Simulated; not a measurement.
# SiSe2 monolayer (2H) under biaxial strain in the plane of the sheet, part 2 of 2

Wanted: the shifts of the zone-centre modes of SiSe2 monolayer (2H) with strain.

DFT PBE, scalar-relativistic, plane waves, PAW; PAW set soft_1.

So far. Step 4 (Tight relaxation): The largest force component left is 0.0065 meV/Å, within the tolerances set.

## 5. Zone-centre response at rest

Phonons follow from the second derivative of the energy, found here by linear response.

The modes at rest are the reference of the series.

input.yaml

```yaml
crystal:
  lattice:
    - [3.4359137026, 0.0, 0.0]
    - [-1.7179568513, 2.9755885516, 0.0]
    - [0.0, 0.0, 30.46]
  atoms:
    - { symbol: Si, position: [0.3333333333, 0.6666666667, 0.3282994091] }
    - { symbol: Se, position: [0.6666666667, 0.3333333333, 0.3806015592] }
    - { symbol: Se, position: [0.6666666667, 0.3333333333, 0.275997259] }
  periodic: [true, true, false]
kpoints:
  mp_grid: { grid: [15, 15, 1] }
hamiltonian:
  xc: pbe
  pseudopotentials: { kind: paw, paw: { folder: soft_1 } }
scf:
  occupations: { method: methfessel_paxton, width: 0.2 }
output:
  eigenvalues: true
phonons:
  method: dfpt
```

Launch:

```sh
$ dft run input.yaml --threads 4 --pin off --max-ram 16384MiB --backend cpu --events-out ev --progress --plain --runs-dir out
```

Numbers of over 12 decimals in the logs are rounded to 6 here.

The program printed:

```text
Warning: crystal.symmetry: narrowed to the stabiliser of the run's FFT grids — unitary ops 12 → 6. A phonons.method: dfpt run fills in the rows of the dynamical matrix that it does not solve by its symmetry operations, which is exact only for operations that map its FFT grids onto themselves: filled in by any other, the frequencies could depend on the order in which like atoms are typed, or, by more than the grids' own error, on where the crystal sits among the grids' points. Excluded: 6 operations. The run can therefore solve more perturbations, solve them on more k-points, or both, and cost more. [rest of the remark cut]
[...]
Crystal: 3 atoms, lattice volume = 311.419 Å³
Basis set: ecut = 420 eV, 6065 PW (Γ), exchange–correlation on 48×48×432 points (8 copies of the dense FFT grid, shifted against one another)
Bands: 22, of which v1, the nominal top of the filled ones, is band 18 counted from 1 (17 counted from 0)
Symmetry: 12 space group operations
k-points: 64 of 225 (irreducible under 2 space group operations, time reversal used)
[...]
SCF iter  10: F=-11573.767658 eV  HF=-11573.767658 eV  |F-HF|=7.82e-11  |Δ(HF+E_count)|=  6.58e-10  S|Δr|=    0.00e0  Δρ=1.57e-8  dr2=7.83e-13  ethr=1.00e-12  ⟨swp⟩=15.8  Hψ=11073  notcnv=0
SCF 1 converged in 10 iterations: F = -11573.767658 eV  dr2 = 7.83e-13
[...]
DFPT response loops at Γ: preconditioner auto → none (partly filled bands, converged f_vac=0.765); β = 0.50; Broyden in place of MSR1
SCF converged after 10 iterations
[...]
Free energy (F): -11573.767658 eV
[...]
Internal energy: -11573.765128 eV  (E = F + TS)
E sigma→0 (E₀):  -11573.767026 eV
Entropy (-TS):   -0.002530 eV (-0.843 meV/atom)
Fermi energy:    -5.212870 eV
[...]
--- Band table (eV; the first three rows and the last of 64) ---
  k-point 0: bands = [... 14 lower, -6.1868, -6.1868, -4.8014, -4.8014, -4.0614, -1.7275, -1.7275, -1.1110]
  k-point 1: bands = [... 14 lower, -6.8100, -6.3169, -5.2270, -4.8800, -3.6566, -1.8717 (-1.8717°), -1.5630, -0.8479]
  k-point 2: bands = [... 14 lower, -7.6541, -6.6390, -6.1270, -5.0890, -3.3642, -2.0107, -1.1719, -0.4240]
  k-point 63: bands = [... 14 lower, -9.8546, -9.5841, -7.4891, -6.1083, -4.3019, -2.3372, -0.5268, -0.0214]
  ° read free of the cell's end (the report's vacuum.weakly_bound_levels)
--- Phonons (Γ-DFPT): 6 representative perturbations + reference, on 64 of 225 k-points (Σ response iterations 23) ---
  ASR residual: 1.576e-5 → 0.000e0 eV/Å²; symmetrization residual: 6.315e-6 eV/Å²
  The last average, over the group as it would stand without the narrowing to the FFT grids, took up to 7.695e-7 eV/Å² of the zone centre's force constants
  ASR residual per site (eV/Å²): 1.58e-5 3.35e-6 1.97e-6
  Γ frequencies (cm⁻¹): -106.71 -106.71 0.00 0.00 0.00 202.08 202.08 215.96 355.86
  non-analytic LO–TO correction: not included (Born effective charges unavailable; polar crystals: no LO–TO splitting at Γ)
```

Elapsed: 80 s, on 4 threads of Arm Neoverse V1, shared host; peak memory 1.7 GiB.

Numbers from this step:

```
sum-rule residual before enforcement                    : 1.58e-5 eV/Å²
point group                                             : -6m2
highest optical mode at the zone centre (no LO-TO term) : 355.9 cm⁻¹
lowest optical zone-centre mode                         : -106.7 cm⁻¹
```

Patterns of degenerate modes are one choice out of their space. The modes at Γ (shares of kinetic energy by element, %) (negative means imaginary):

| mode | frequency (cm⁻¹) | symmetry | Si % | Se % |
| --- | --- | --- | --- | --- |
| 1 | -106.7 | E'' | 0 | 100 |
| 2 | -106.7 | E'' | 0 | 100 |
| 3 | 0.0 | acoustic | 15 | 85 |
| 4 | 0.0 | acoustic | 15 | 85 |
| 5 | 0.0 | acoustic | 15 | 85 |
| 6 | 202.1 | E' | 85 | 15 |
| 7 | 202.1 | E' | 85 | 15 |
| 8 | 216.0 | A1' | 0 | 100 |
| 9 | 355.9 | A2'' | 85 | 15 |

Displacements in mode 1 (-106.7 cm⁻¹), the largest set to 1:
```
Si1  0.00  0.00  0.00
Se2  1.00  0.47  0.00
Se3 -1.00 -0.47  0.00
```

Displacements in mode 8 (216.0 cm⁻¹), the largest set to 1:
```
Si1  0.00  0.00  0.00
Se2  0.00  0.00 -1.00
Se3  0.00  0.00  1.00
```

Before it was imposed, the acoustic sum rule was missed by 1.6e-5 eV/Å². Small misses are needed for a sound result but don't prove that mesh and cutoff are converged. The lowest optical mode is imaginary, 106.7i cm⁻¹, so the energy falls along it.

## 6. Relaxation of a member: biaxial strain of +5 % in the plane of the sheet

The cell takes a biaxial strain of +5 % in the plane of the sheet. The cell is held, and the atoms relax in it.

input.yaml, the sections that differ from step 5:

```yaml
crystal:
  lattice:
    - [3.6077093878, 0.0, 0.0]
    - [-1.8038546939, 3.1243679793, 0.0]
    - [0.0, 0.0, 30.46]
  atoms:
    - { symbol: Si, position: [0.3333333333, 0.6666666667, 0.3282994091] }
    - { symbol: Se, position: [0.6666666667, 0.3333333333, 0.3804017466] }
    - { symbol: Se, position: [0.6666666667, 0.3333333333, 0.2761970716] }
  periodic: [true, true, false]
output:
  forces: true
  stress: true
  eigenvalues: true
relax:
  adjacent_minimum: "off"
  f_tol: 0.001
  max_steps: 60
# kpoints, hamiltonian, scf: as in step 5
# phonons: removed
```

The program printed:

```text
[...]
--- Relaxed structure (3 steps of the walk, 2 accepted, 0 SCFs on fresh bases) ---
  F+E_penalty+E_count = -11573.60013447 eV   max|allowed force component| = 4.874e-6 eV/Å
  cell:  # Å, volume = 343.3394 Å³
    - [3.607709, 0.0, 0.0]
    - [-1.803855, 3.124368, 0.0]
    - [0.0, 0.0, 30.46]
  atoms:
    - { symbol: Si, position: [0.333333, 0.666667, 0.328299] }
    - { symbol: Se, position: [0.666667, 0.333333, 0.380410] }
    - { symbol: Se, position: [0.666667, 0.333333, 0.276189] }
[key lines of the parts left out:]
SCF converged after 4 iterations
Free energy (F): -11573.600134 eV
Fermi energy:    -5.585571 eV
P = ½ c Tr σ = -4.7952 N/m
```

Elapsed: 15 s, on 4 threads; peak memory 0.68 GiB; 60 s of CPU time.

Hardly anything moved in the relaxation; the energy changed by under 0.2 meV an atom.

This step gave:

```yaml
area_per_atom: 3.757 Å²
```

The largest force component left is 0.0049 meV/Å.

## 7. Zone-centre modes of the member: biaxial strain of +5 % in the plane of the sheet

The zone-centre modes follow for biaxial strain of +5 % in the plane of the sheet.

input.yaml, the sections that differ from step 6:

```yaml
crystal:
  lattice:
    - [3.6077093878, 0.0, 0.0]
    - [-1.8038546939, 3.1243679793, 0.0]
    - [0.0, 0.0, 30.46]
  atoms:
    - { symbol: Si, position: [0.3333333333, 0.6666666667, 0.3282994091] }
    - { symbol: Se, position: [0.6666666667, 0.3333333333, 0.3804101639] }
    - { symbol: Se, position: [0.6666666667, 0.3333333333, 0.2761886543] }
  periodic: [true, true, false]
output:
  eigenvalues: true
phonons:
  method: dfpt
# kpoints, hamiltonian, scf: as in step 6
# relax: removed
```

The program printed:

```text
[...]
Crystal: 3 atoms, lattice volume = 343.339 Å³
Basis set: ecut = 420 eV, 6617 PW (Γ), exchange–correlation on 50×50×432 points (8 copies of the dense FFT grid, shifted against one another)
Bands: 22, of which v1, the nominal top of the filled ones, is band 18 counted from 1 (17 counted from 0)
Symmetry: 12 space group operations
k-points: 64 of 225 (irreducible under 2 space group operations, time reversal used)
[...]
SCF iter  10: F=-11573.600134 eV  HF=-11573.600134 eV  |F-HF|=4.73e-11  |Δ(HF+E_count)|=   1.46e-9  S|Δr|=    0.00e0  Δρ=1.94e-8  dr2=1.68e-12  ethr=1.00e-12  ⟨swp⟩=12.2  Hψ=11233  notcnv=0
SCF 1 converged in 10 iterations: F = -11573.600134 eV  dr2 = 1.68e-12
[...]
SCF converged after 10 iterations
[...]
Free energy (F): -11573.600134 eV
[...]
Internal energy: -11573.603049 eV  (E = F + TS)
E sigma→0 (E₀):  -11573.600863 eV
Entropy (-TS):   0.002915 eV (0.972 meV/atom)
Fermi energy:    -5.585574 eV
Step filling:    the computed levels leave a gap of 0.0000 eV = 0.0 smearing widths at the electron count; against every level under it full and every level over it empty, smearing changes F+E_penalty+E_count by -0.032 meV and its σ→0 estimate by -0.761 meV
[...]
--- Band table (eV; the first three rows and the last of 64) ---
  k-point 0: bands = [... 14 lower, -6.7421, -6.7421, -5.3487, -5.3487, -5.0518, -2.4272, -2.4272, -1.9859]
  k-point 1: bands = [... 14 lower, -7.2956, -6.8472, -5.6962, -5.4084, -4.6313, -2.5267, -2.2872, -1.6937]
  k-point 2: bands = [... 14 lower, -7.4120, -7.1120, -6.3746, -5.5692, -4.2373, -2.5936, -1.9412, -1.1817]
  k-point 63: bands = [... 14 lower, -9.6213, -9.4657, -7.4624, -6.0131, -4.6044, -2.5399, -1.2738, -0.5773]
[...]
ASR residual: 1.209e-5 → 0.000e0 eV/Å²; symmetrization residual: 4.260e-6 eV/Å²
[...]
ASR residual per site (eV/Å²): 1.21e-5 4.73e-6 2.51e-6
  Γ frequencies (cm⁻¹): -132.36 -132.36 0.00 0.00 0.00 155.66 155.66 222.71 340.89
[...]
```

The job ended after 1.8 min (4 threads; peak memory 1.9 GiB; 6.9 min of CPU time).

Numbers from this step:

- sum-rule residual before enforcement: 1.21e-5 eV/Å²
- highest optical mode at the zone centre (no LO-TO term): 340.9 cm⁻¹
- lowest optical zone-centre mode: -132.4 cm⁻¹

Patterns of degenerate modes are one choice out of their space. The modes at Γ (shares of kinetic energy by element, %) (negative means imaginary):

| mode | frequency (cm⁻¹) | symmetry | Si % | Se % |
| --- | --- | --- | --- | --- |
| 1 | -132.4 | E'' | 0 | 100 |
| 2 | -132.4 | E'' | 0 | 100 |
| 3 | 0.0 | acoustic | 15 | 85 |
| 4 | 0.0 | acoustic | 15 | 85 |
| 5 | 0.0 | acoustic | 15 | 85 |
| 6 | 155.7 | E' | 85 | 15 |
| 7 | 155.7 | E' | 85 | 15 |
| 8 | 222.7 | A1' | 0 | 100 |
| 9 | 340.9 | A2'' | 85 | 15 |

Displacements in mode 1 (-132.4 cm⁻¹), the largest set to 1:
```
Si1  0.00  0.00  0.00
Se2  1.00 -0.19  0.00
Se3 -1.00  0.19  0.00
```

Displacements in mode 9 (340.9 cm⁻¹), the largest set to 1:
```
Si1  0.00  0.00  1.00
Se2  0.00  0.00 -0.18
Se3  0.00  0.00 -0.18
```

The lowest optical mode is imaginary, 132.4i cm⁻¹, so the energy falls along it, and the highest lies at 340.9 cm⁻¹.

For the highest optical mode at the zone centre (no LO-TO term), step 5 gave 356 cm⁻¹; this run, with strain 5 %, gives 341 cm⁻¹ (-4 %).

## 8. A member of the series: biaxial strain of -3 % in the plane of the sheet

The cell takes a biaxial strain of -3 % in the plane of the sheet. The cell is held, and the atoms relax in it.

input.yaml, the sections that differ from step 7:

```yaml
crystal:
  lattice:
    - [3.3328362915, 0.0, 0.0]
    - [-1.6664181458, 2.8863208951, 0.0]
    - [0.0, 0.0, 30.46]
  atoms:
    - { symbol: Si, position: [0.3333333333, 0.6666666667, 0.3282994091] }
    - { symbol: Se, position: [0.6666666667, 0.3333333333, 0.3810185543] }
    - { symbol: Se, position: [0.6666666667, 0.3333333333, 0.2755802639] }
  periodic: [true, true, false]
output:
  forces: true
  stress: true
  eigenvalues: true
relax:
  adjacent_minimum: "off"
  f_tol: 0.001
  max_steps: 60
# kpoints, hamiltonian, scf: as in step 7
# phonons: removed
```

The program printed:

```text
[...]
Crystal: 3 atoms, lattice volume = 293.014 Å³
Basis set: ecut = 420 eV, 5777 PW (Γ), exchange–correlation on 48×48×432 points (8 copies of the dense FFT grid, shifted against one another)
Bands: 22, of which v1, the nominal top of the filled ones, is band 18 counted from 1 (17 counted from 0)
Symmetry: 12 space group operations
[...]
--- Relaxed structure (4 steps of the walk, 4 accepted, 0 SCFs on fresh bases) ---
  F+E_penalty+E_count = -11573.70612236 eV   max|allowed force component| = 2.749e-4 eV/Å
  cell:  # Å, volume = 293.0141 Å³
    - [3.332836, 2.8867512920036232e-11, 0.0]
    - [-1.666418, 2.886321, 0.0]
    - [0.0, 0.0, 30.46]
  atoms:
    - { symbol: Si, position: [0.333333, 0.666667, 0.3282994091] }
    - { symbol: Se, position: [0.666667, 0.333333, 0.381341] }
    - { symbol: Se, position: [0.666667, 0.333333, 0.275258] }
[key lines of the parts left out:]
SCF converged after 3 iterations
Free energy (F): -11573.706122 eV
Fermi energy:    -5.043204 eV
P = ½ c Tr σ = 3.2352 N/m
```

The job ended after 16 s (4 threads; peak memory 0.62 GiB; 61 s of CPU time).

Relaxation path:

| step | energy less that of the first step (eV) | largest force component (eV/Å) |
| --- | --- | --- |
| 1 | 0.0000 | 0.1143 |
| 2 | -0.0009 | 0.0448 |
| 3 | -0.0011 | 0.0003 |
| 4 | -0.0011 | 0.0003 |

The run keeps the 12 symmetry operations that it works with, so distortions that break them were not tested.

Final coordinates:

```cif
data_structure
_symmetry_space_group_name_H-M 'P 1'
_symmetry_Int_Tables_number 1
_cell_length_a 3.3328
_cell_length_b 3.3328
_cell_length_c 30.4600
_cell_angle_alpha 90.000
_cell_angle_beta 90.000
_cell_angle_gamma 120.000
_cell_volume 293.01
loop_
_atom_site_label
_atom_site_type_symbol
_atom_site_fract_x
_atom_site_fract_y
_atom_site_fract_z
_atom_site_occupancy
Si1 Si 0.33333 0.66667 0.32830 1
Se2 Se 0.66667 0.33333 0.38134 1
Se3 Se 0.66667 0.33333 0.27526 1
```

This step gave:

```yaml
area_per_atom: 3.207 Å²
```

The largest force component left is 0.27 meV/Å.

## 9. Modes of this member: biaxial strain of -3 % in the plane of the sheet

The zone-centre modes follow for biaxial strain of -3 % in the plane of the sheet.

input.yaml, the sections that differ from step 8:

```yaml
crystal:
  lattice:
    - [3.3328362915, 0.0, 0.0]
    - [-1.6664181458, 2.8863208951, 0.0]
    - [0.0, 0.0, 30.46]
  atoms:
    - { symbol: Si, position: [0.3333333333, 0.6666666667, 0.3282994091] }
    - { symbol: Se, position: [0.6666666667, 0.3333333333, 0.3813408541] }
    - { symbol: Se, position: [0.6666666667, 0.3333333333, 0.2752579641] }
  periodic: [true, true, false]
output:
  eigenvalues: true
phonons:
  method: dfpt
# kpoints, hamiltonian, scf: as in step 8
# relax: removed
```

The program printed:

```text
[...]
Crystal: 3 atoms, lattice volume = 293.014 Å³
Basis set: ecut = 420 eV, 5777 PW (Γ), exchange–correlation on 48×48×432 points (8 copies of the dense FFT grid, shifted against one another)
Bands: 22, of which v1, the nominal top of the filled ones, is band 18 counted from 1 (17 counted from 0)
Symmetry: 12 space group operations
[...]
k-point 63: bands = [... 14 lower, -9.9466, -9.5704, -7.4835, -6.2285, -4.2287, -2.2486, -0.0845, 0.2146]
  ° read free of the cell's end (the report's vacuum.weakly_bound_levels)
[...]
ASR residual: 2.173e-5 → 0.000e0 eV/Å²; symmetrization residual: 2.200e-5 eV/Å²
[...]
ASR residual per site (eV/Å²): 2.17e-5 5.28e-6 8.47e-6
  Γ frequencies (cm⁻¹): -76.44 -76.44 0.00 0.00 0.00 198.87 220.72 220.72 329.28
[...]
[key lines of the parts left out:]
SCF converged after 10 iterations
Free energy (F): -11573.706122 eV
Fermi energy:    -5.043187 eV
```

Elapsed: 83 s, on 4 threads; peak memory 1.6 GiB; 5.3 min of CPU time.

Numbers from this step:

```
sum-rule residual before enforcement                    : 2.17e-5 eV/Å²
highest optical mode at the zone centre (no LO-TO term) : 329.3 cm⁻¹
lowest optical zone-centre mode                         : -76.44 cm⁻¹
```

Patterns of degenerate modes are one choice out of their space. The modes at Γ (shares of kinetic energy by element, %) (negative means imaginary):

| mode | frequency (cm⁻¹) | symmetry | Si % | Se % |
| --- | --- | --- | --- | --- |
| 1 | -76.4 | E'' | 0 | 100 |
| 2 | -76.4 | E'' | 0 | 100 |
| 3 | 0.0 | acoustic | 15 | 85 |
| 4 | 0.0 | acoustic | 15 | 85 |
| 5 | 0.0 | acoustic | 15 | 85 |
| 6 | 198.9 | A1' | 0 | 100 |
| 7 | 220.7 | E' | 85 | 15 |
| 8 | 220.7 | E' | 85 | 15 |
| 9 | 329.3 | A2'' | 85 | 15 |

Displacements in mode 2 (-76.4 cm⁻¹), the largest set to 1:
```
Si1  0.00  0.00  0.00
Se2  1.00  0.39  0.00
Se3 -1.00 -0.39  0.00
```

Displacements in mode 7 (220.7 cm⁻¹), the largest set to 1:
```
Si1  1.00  0.00  0.00
Se2 -0.18  0.00  0.00
Se3 -0.18  0.00  0.00
```

The lowest optical mode is imaginary, 76.4i cm⁻¹, so the energy falls along it, and the highest lies at 329.3 cm⁻¹.

For the highest optical mode at the zone centre (no LO-TO term), step 5 gave 356 cm⁻¹; this run, with strain -3 %, gives 329 cm⁻¹ (-7 %).

## 10. The series together

The members are set side by side, also those not shown above.

Energies are extrapolated to zero smearing, and E0 is that at rest; imaginary frequencies occur in the series; the cell is clamped and the atoms are relaxed; all runs use 15×15×1 k points and Methfessel-Paxton smearing of 0.2 eV. State of the crystal along the series:

| strain (%) | E - E0 (meV/atom) |
| --- | --- |
| -3 | 20.62 |
| -2 | 9.474 |
| -1 | 2.438 |
| 0 | 0 |
| 1 | 2.302 |
| 2 | 9.208 |
| 3 | 20.48 |
| 4 | 35.93 |
| 5 | 55.39 |

Optical modes are counted from below at rest and tracked from member to member by their patterns, and modes that stay within 0.3 cm⁻¹ of each other stand once; labels, where given, are those at rest; imaginary frequencies occur in the series; the cell is clamped and the atoms are relaxed; all runs use 15×15×1 k points and Methfessel-Paxton smearing of 0.2 eV. Optical modes along the series:

| strain (%) | optical mode 1 E'' (cm⁻¹) | optical mode 2 E' (cm⁻¹) | optical mode 3 A1' (cm⁻¹) | optical mode 4 A2'' (cm⁻¹) |
| --- | --- | --- | --- | --- |
| -3 | -76.44 | 220.7 | 198.9 | 329.3 |
| -2 | -89.66 | 215.2 | 201.2 | 343.1 |
| -1 | -99.41 | 209.3 | 209 | 352 |
| 0 | -106.7 | 202.1 | 216 | 355.9 |
| 1 | -112.7 | 193.9 | 220.6 | 356.2 |
| 2 | -118 | 185.1 | 223.6 | 354.4 |
| 3 | -123.1 | 175.7 | 226.2 | 350.9 |
| 4 | -128.1 | 165.6 | 227.3 | 345.9 |
| 5 | -132.4 | 155.7 | 222.7 | 340.9 |

Value and slope at zero strain of a cubic (a lower polynomial where under five rows exist) through the rows within 2 % of rest. Slopes at rest:

| mode | frequency (cm⁻¹) | shift per percent of strain (cm⁻¹) |
| --- | --- | --- |
| optical mode 2 E' | 202.1 | -7.72 |
| optical mode 3 A1' | 215.8 | 5.86 |
| optical mode 4 A2'' | 355.9 | 1.84 |

## 11. Summary of results

```json
{
  "members": "9",
  "highest optical mode at the zone centre (no LO-TO term), at rest": "355.9 cm⁻¹",
  "optical mode 2 E', shift per percent": "-7.72 cm⁻¹",
  "optical mode 3 A1', shift per percent": "5.86 cm⁻¹",
  "optical mode 4 A2'', shift per percent": "1.84 cm⁻¹"
}
```

What this shows: Within 2 % of rest optical mode 3 A1' and optical mode 4 A2'' bend away from a straight line, so a single slope holds only near rest. The fastest shift in the table of slopes is -7.7 cm⁻¹ for each percent (optical mode 2 E'). A mode is imaginary at strain (%) -3, -2, -1, 0, 1, 2, 3, 4 and 5, where this structure is not a minimum. These are harmonic frequencies at zero temperature: anharmonic shifts, linewidths and thermal expansion are left out. With no gap, or one that is small against the smearing, the frequencies hang on the k mesh and the smearing, most of all near Kohn anomalies. A semilocal functional can close a gap that the real compound would have, so the metallic treatment may be an artefact of the level. The starting cell was built on a prototype and not taken from a measurement. Only the zone centre was solved, so an instability at another wavevector cannot show here.

[Logs are printed without paths, hosts, clocks, repeated set-up lines and the standing remarks that a program may print on its own settings, such as how far it seeks lower states.]

[Hosts, paths, dates, database ids (printed as entryN), source tags and the programs' standing remarks are cut or masked in the printed files.]
